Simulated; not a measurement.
# Offsets and T(E) for GeI2/MgI2, part 4 of 4

Wanted: offsets, T(E) and decay with thickness for GeI2/MgI2. The lead is GeI2 1T layers and the layer set into it MgI2 1T layers, on a common net of side 4.25 Å (+0.0 % and +2.2 % against typed lattice constants near PBE's). Layer spacings come from each crystal relaxed along the normal on that net, and the joins take the mean spacing. The first steps treat the bulk crystals alone.

PBE+D3(BJ) DFT, plane waves, PAW files (the session's first sound run).

So far. Step 11 (T(E) with relaxed joins, stack GeI2 12 / MgI2 6 …): At the listed wavevectors the lead's channels close after -0.03 eV and open again at +1.93 eV (grid energies). At +2.13 eV, 0.2 eV over the upper of these grid energies, the mean transmission is 0.0041, and at -0.23 eV it is 0.11. In the worse lead the potential repeats within 9.3 meV, which the program lets pass. Step 12 (Band offsets on the relaxed joins): The valence offset is -0.45 eV.

**13. A repeat with changed settings**

This step: PBE DFT, plane waves, PAW files; ballistic transmission by layer matching, the first crystal as both leads; changed: kpoints.mp_grid.grid = [10, 10, 1], kpoints.mp_grid.shift = [0.5, 0.5, 0.0].

System of this step: GeI2 (12) / MgI2 (3). The cell holds 15 atoms: 10 I, 4 Ge and 1 Mg. Cell: a = 4.250 Å, b = 4.250 Å, c = 33.904 Å, α = 90.0°, β = 90.0°, γ = 120.0°. Regions: 0: GeI2, 12 atoms (8 I and 4 Ge); 1: MgI2, 3 atoms (2 I and 1 Mg). The structure's axis is c.

This run repeats an earlier one, its twin (the barrier run, GeI2 12 / MgI2 3), with two settings changed (kpoints.mp_grid.grid, kpoints.mp_grid.shift; files written aside). It is meant to test whether the SCF mesh is converged. Where the input is shown as a difference, that is against the step before, not the twin.

Input file input.yaml:

```yaml
crystal:
  lattice:
    - [4.25, 0.0, 0.0]
    - [-2.125, 3.6806079661, 0.0]
    - [0.0, 0.0, 33.9042283477]
  atoms:
    - { symbol: I, position: [0.3333333333, 0.6666666667, 0.0] }
    - { symbol: Ge, position: [0.0, 0.0, 0.0512772475] }
    - { symbol: I, position: [0.6666666667, 0.3333333333, 0.1025544951] }
    - { symbol: I, position: [0.3333333333, 0.6666666667, 0.200598008] }
    - { symbol: Ge, position: [0.0, 0.0, 0.2518752555] }
    - { symbol: I, position: [0.6666666667, 0.3333333333, 0.303152503] }
    - { symbol: I, position: [0.3333333333, 0.6666666667, 0.4011960159] }
    - { symbol: Ge, position: [0.0, 0.0, 0.4524732635] }
    - { symbol: I, position: [0.6666666667, 0.3333333333, 0.503750511] }
    - { symbol: I, position: [0.3333333333, 0.6666666667, 0.6017940239] }
    - { symbol: Ge, position: [0.0, 0.0, 0.6530712714] }
    - { symbol: I, position: [0.6666666667, 0.3333333333, 0.704348519] }
    - { symbol: I, position: [0.3333333333, 0.6666666667, 0.8040245993] }
    - { symbol: Mg, position: [0.0, 0.0, 0.8521742595] }
    - { symbol: I, position: [0.6666666667, 0.3333333333, 0.9003239197] }
kpoints:
  mp_grid: { grid: [10, 10, 1], shift: [0.5, 0.5, 0.0] }
scf:
  occupations: { method: fixed }
  max_iter: 120
hamiltonian:
  xc: pbe
output:
  eigenvalues: true
  transmission:
    leads: [[4, 7]]
    kpoints: [[0.0, 0.0], [0.0, 0.1693]]
    e_range: [-1.5, 3.9]
    de: 0.07
  write_potential: true
  write_density: true
  volumetric_format: npy
```

The run is started by

```
$ dft run input.yaml --threads 4 --pin off --max-ram 10240MiB --backend cpu --events-out ev --progress --plain --runs-dir out
```

Numbers of over 12 decimals in the logs are rounded to 6 here.

What it wrote:

```text
Warning: crystal.symmetry: narrowed to the stabiliser of the k-point mesh — unitary ops 12 → 4; excluded 8 operations that carry a point of the 10×10×1 mesh (shift [0.5, 0.5, 0]) off the mesh (the run samples exactly the mesh kpoints.mp_grid names, as under crystal.symmetry.detect: false, and its converged state has the mesh's symmetry, not the crystal's; ε∞, the Born charges and the force constants of a linear response (`dielectric:` by the response, `phonons.method: dfpt`) are averaged over those of the crystal's operations that the state keeps within a tolerance, where `mesh_tensors`, `unaveraged_element` or `gamma_mean_max_change_ev_ang2` stands beside them; [rest of the remark cut]
[...]
Crystal: 15 atoms, lattice volume = 530.350 Å³
Basis set: ecut = 420 eV, 10307 PW (Γ)
Bands: 142, of which v1, the nominal top of the filled ones, is band 118 counted from 1 (117 counted from 0)
Symmetry: 4 space group operations
k-points: 30 of 100
[...]
SCF iter   1: F=—  HF=-94239.970451 eV  |F-HF|=—  |Δ(HF+E_count)|=         —  Δρ=8.76e-4  dr2=1.44e-2  ethr=1.77e-3  ⟨swp⟩=5.0  Hψ=13249  notcnv=0  defer=614
[...]
SCF iter   9: F=-94239.963913 eV  HF=-94239.963913 eV  |F-HF|=1.23e-8  |Δ(HF+E_count)|=   1.34e-7  Δρ=1.80e-6  dr2=2.53e-8  ethr=4.24e-11  ⟨swp⟩=15.6  Hψ=23381  notcnv=0
SCF 1 converged in 9 iterations: F = -94239.963913 eV  dr2 = 2.53e-8
[...]
transmission: 9 of 88 steps passed
transmission: 25 of 88 steps passed
[...]
transmission: 88 of 88 steps passed
SCF converged after 9 iterations
Free energy (F): -94239.963913 eV
[...]
Internal energy: -94239.963913 eV  (E = F + TS)
E sigma→0 (E₀):  -94239.963913 eV
Fermi energy:    5.658342 eV
[...]
--- Band table (eV; the first three rows and the last of 30) ---
  k-point 0: bands = [... 114 lower, 5.2812, 5.4924, 5.5598, 5.6540, 7.8822, 7.9256, 7.9678, 8.0477, ... 20 higher]
  k-point 1: bands = [... 114 lower, 5.4449, 5.5143, 5.5852, 5.6449, 8.0684, 8.1484, 8.2545, 8.3755, ... 20 higher]
  k-point 2: bands = [... 114 lower, 5.0722, 5.1967, 5.3748, 5.4625, 8.2282, 8.3632, 8.5260, 8.6707, ... 20 higher]
  k-point 29: bands = [... 114 lower, 4.6650, 4.7667, 4.8640, 5.0483, 8.2551, 8.3212, 8.5825, 8.6421, ... 20 higher]
--- Transmission ---
  basis      : 139 plane waves across, 44 finite elements along
  points     : 2, as listed
[...]
channels       : 0.000000e0 a spin
[...]
slowest decay  : 0.3150 /Å at (0.0000, 0.0000)
  junction   : crystal 0 to crystal 0, 11.94 to 39.04 Å
    transmission   : 0.000000e0 a spin
[...]
```

Run time: 60 s. Hardware: 4 threads of Arm Neoverse V1, shared host; peak memory 2.7 GiB.

Numbers from this step:

* free energy: -94239.9639 eV
* Fermi energy: 5.658 eV
* gap on the k-mesh: 2.054 eV

One spin. Table of transmission, mean over the listed wavevectors by energy, zero at the highest filled level on the SCF mesh:

```csv
energy (eV),"transmission, mean over the listed wavevectors"
-1.50,0.866
-1.29,0.758
-1.22,1.05
-1.15,0.464
-1.01,1.39
-0.94,1.30
-0.73,0.493
-0.59,0.490
-0.38,0.410
-0.17,0.263
-0.03,0.0783
0.18,0
0.39,0
0.53,0
0.74,0
0.95,0
1.09,0
1.30,0
1.44,0
1.65,0
1.86,0
2.00,0.125
2.21,0
2.42,0.0443
2.56,0.0355
2.77,0
2.98,1.4e-4
3.12,0.0116
3.33,0.00828
3.54,0
3.68,0
3.89,0
```

The mean transmission between -1.50 and +3.89 eV is 0.186 against 0.187 in the twin: no change within 1 %, at 2.1 times the CPU time.

**14. What came out**

| Property | Result |
| --- | --- |
| valence-band offset (barrier less lead) | -0.451 eV |
| conduction-band offset (barrier less lead) | 0.916 eV |
| valence-band offset, relaxed joins | -0.451 eV |
| conduction-band offset, relaxed joins | 0.916 eV |

In words: On joins as laid the valence offset is -0.45 eV and the conduction offset +0.92 eV. The second crystal's gap straddles the lead's (type I), so it is a barrier for electrons and for holes. Relaxing the joins leaves the cell's gap unchanged within 5 meV. The offsets join the lowest edges, whatever their valley, so carriers of one wavevector can meet a higher barrier. On relaxed joins the offsets are -0.45 and +0.92 eV, of the same type. A semilocal functional narrows gaps, and that error enters the offsets. The transmission is the mean over the listed wavevectors alone, without spin-orbit coupling.

[Logs are printed without paths, hosts, clocks, repeated set-up lines and the standing remarks that a program may print on its own settings, such as how far it seeks lower states.]

[Hosts, paths, dates, database ids (printed as entryN), source tags and the programs' standing remarks are cut or masked in the printed files.]
